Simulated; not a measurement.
# Simulated STM of W(100)-c(2x2)-Se, hollow site, part 2 of 2

Aim: Tersoff-Hamann images and vacuum spectra of W(100)-c(2x2)-Se, hollow site.

Plane-wave DFT, PBEsol, built-in PAW (the session's first sound run).

So far, work function, upper face (eV): step 2 (relaxation) 4.10.

**3. Images and spectra (continued)**

Band density in the ca plane at fractional y = 0.000, with atoms of W and Se within 0.2 Å of it.

Ten even steps from '0' (-0.01 Å⁻³) to '9' (0.18 Å⁻³), each cell a mean:
```
25779510012222100134443110000000000000000000
35788410012222100135652110000000000000000000
23444211011111111123321110000000000000000000
11222211111111111111111111100000000000000000
11111111210011122111001111210000000000000000
11111011210011221211001001211000000000000000
11111111210011222111001001210000000000000000
11111111111011112111101111110000000000000000
12222211111111111122211111100000000000000000
24566310011221100124432110000000000000000000
36889510012222100135553110000000000000000000
24667410012122100134332110000000000000000000
```
Columns run along c (16.0 Å, from fractional 0.29 to 0.93 of the cell), rows up along a (4.5 Å). Atoms in or near the plane, at fractional coordinates: W at (0.34, 0.00), W at (0.40, 0.50), W at (0.46, 0.00), W at (0.52, 0.50), W at (0.58, 0.00), Se at (0.64, 0.50).

Band density in the ca plane at fractional y = 0.000, with atoms of W and Se within 0.2 Å of it.

Ten even steps from '0' (-0.02 Å⁻³) to '9' (0.29 Å⁻³), each cell a mean:
```
36779521112222100145563110000000000000000000
35778521112222101245553110000000000000000000
23344321111111111233321110000000000000000000
11222222221111122222111111100000000000000000
11111233321111233321001111210000000000000000
11111122320011232321001001210000000000000000
11111132321111332321001001210000000000000000
11112232321111233321101111110000000000000000
12223321111111111222211111000000000000000000
24566421111111111234432110000000000000000000
36889521112222101145563110000000000000000000
35667521112122100145443110000000000000000000
```
Columns run along c (16.0 Å, from fractional 0.29 to 0.93 of the cell), rows up along a (4.5 Å). Atoms in or near the plane, at fractional coordinates: W at (0.34, 0.00), W at (0.40, 0.50), W at (0.46, 0.00), W at (0.52, 0.50), W at (0.58, 0.00), Se at (0.64, 0.50).

By hand: a state at energy E under a flat barrier decays with κ = 0.512 √(barrier in eV) Å⁻¹. For the window at +0.1 V the mean barrier is 4.07 − (+0.05) = 4.02 eV, so κ = 1.03 Å⁻¹ for states at the zone centre; the fit gives 1.23 Å⁻¹. It is larger, as for states with momentum along the surface, which decay faster.

Over the biases and setpoints the corrugation runs from 0.56 to 1.7 Å.

**4. The same run with other settings**

A run with a changed input: it repeats the earlier run that gave the images with kpoints.mp_grid.grid from [14, 14, 1] to [4, 4, 1]; its output block differs too.

Input file input.yaml:

```yaml
crystal:
  lattice:
    - [4.4689148571, 0.0, 0.0]
    - [0.0, 4.4689148571, 0.0]
    - [0.0, 0.0, 25.1304408303]
  atoms:
    - { symbol: W, position: [0.0, 0.0, 0.3382352127] }
    - { symbol: W, position: [0.5, 0.5, 0.3382352127] }
    - { symbol: W, position: [0.0, 0.5, 0.4011071699] }
    - { symbol: W, position: [0.5, 0.0, 0.4011071699] }
    - { symbol: W, position: [0.0, 0.0, 0.4626725707] }
    - { symbol: W, position: [0.5, 0.5, 0.4626725707] }
    - { symbol: W, position: [0.0, 0.5, 0.5266238441] }
    - { symbol: W, position: [0.5, 0.0, 0.5245866246] }
    - { symbol: W, position: [0.0, 0.0, 0.5846534089] }
    - { symbol: W, position: [0.5, 0.5, 0.5846534089] }
    - { symbol: Se, position: [0.5, 0.0, 0.6398790251] }
kpoints:
  mp_grid: { grid: [4, 4, 1] }
hamiltonian:
  xc: pbesol
scf:
  occupations: { method: fermi_dirac, width: 0.05 }
  convergence: { dr2_threshold: 1.0e-09 }
  n_extra_bands: 23
efield:
  axis: 3
  dipole_correction: true
  ramp_position: 0.97
  ramp_width: 0.06
output:
  band_densities: [{ e_range: [-0.5, 0] }, { e_range: [0, 0.5] }]
  write_potential: true
  write_density: true
  volumetric_format: npy
```

Run with:

```console
$ dft run input.yaml --threads 4 --pin off --max-ram 6144MiB --backend cpu --events-out ev --progress --plain --runs-dir out
```

Wall time 10 s (4 threads of Intel Xeon Platinum 8259CL at 2.50GHz (Skylake/Cascade Lake), shared host); peak memory 1.3 GiB.

```
                                    quantity  this run  earlier run  difference
              work function, upper face (eV)     4.077        4.071      0.0054
              work function, lower face (eV)     4.474        4.420       0.054
               dipole along the normal (e·Å)   0.04391      0.03852      0.0054
              decay constant at -0.5 V (Å⁻¹)     1.283        1.257       0.026
corrugation at -0.5 V, setpoint from 3 Å (Å)     1.324        1.216        0.11
              decay constant at +0.5 V (Å⁻¹)     1.166        1.135       0.031
corrugation at +0.5 V, setpoint from 3 Å (Å)     1.683        1.707      -0.024
```

What moves beyond 0.01 in its unit (for the dipole 0.5 % and 5e-5 e·Å, for corrugations under 0.1 Å a tenth of their size): dipole along the normal (+0.00538 e·Å), corrugation at -0.5 V, setpoint from 3 Å (+0.109 Å), work function, lower face (+0.0542 eV), decay constant at +0.5 V (+0.0308 Å⁻¹) and decay constant at -0.5 V (+0.026 Å⁻¹), among others.

The change shows in the results, which are not taken further.

**5. Summary of results**

| Item | Value |
| --- | --- |
| work function | 4.07 eV |
| filled states, sample bias -0.1 V, setpoint the mean density at 3 Å | corrugation 1.5 Å, highest over Se |
| filled states, sample bias -0.1 V, setpoint the mean density at 5 Å | corrugation 0.88 Å, highest over Se |
| filled states, sample bias -0.5 V, setpoint the mean density at 3 Å | corrugation 1.2 Å, highest over Se |
| filled states, sample bias -0.5 V, setpoint the mean density at 5 Å | corrugation 0.78 Å, highest over Se |
| filled states, sample bias -1 V, setpoint the mean density at 3 Å | corrugation 1.1 Å, highest over Se |
| filled states, sample bias -1 V, setpoint the mean density at 5 Å | corrugation 0.77 Å, highest over Se |
| empty states, sample bias +0.1 V, setpoint the mean density at 3 Å | corrugation 1.7 Å, highest over Se |
| empty states, sample bias +0.1 V, setpoint the mean density at 5 Å | corrugation 0.80 Å, highest over Se |
| empty states, sample bias +0.5 V, setpoint the mean density at 3 Å | corrugation 1.7 Å, highest over Se |
| empty states, sample bias +0.5 V, setpoint the mean density at 5 Å | corrugation 0.59 Å, highest over Se |
| empty states, sample bias +1 V, setpoint the mean density at 3 Å | corrugation 1.7 Å, highest over Se |
| empty states, sample bias +1 V, setpoint the mean density at 5 Å | corrugation 0.56 Å, highest over Se |

**Reading.** The bright spots lie over Se in the filled states and over Se in the empty states, with corrugations from 0.56 to 1.7 Å. Between 3 and 5 Å the density falls as exp(−2κz) with κ from 1.08 to 1.27 Å⁻¹, so the current drops by a factor of 8.7 to 13 per ångström. Windows of 0.1 eV or less hold few states of the mesh, so their images are sensitive to sampling. The Tersoff-Hamann model takes an s-wave tip and leaves out forces between tip and sample. The in-plane cell was held at the value typed in, not relaxed. Spin-orbit coupling is left out, which matters for the bands of elements this heavy.

[Logs are printed without paths, hosts, clocks, repeated set-up lines and the standing remarks that a program may print on its own settings, such as how far it seeks lower states.]

[Hosts, paths, dates, database ids (printed as entryN), source tags and the programs' standing remarks are cut or masked in the printed files.]
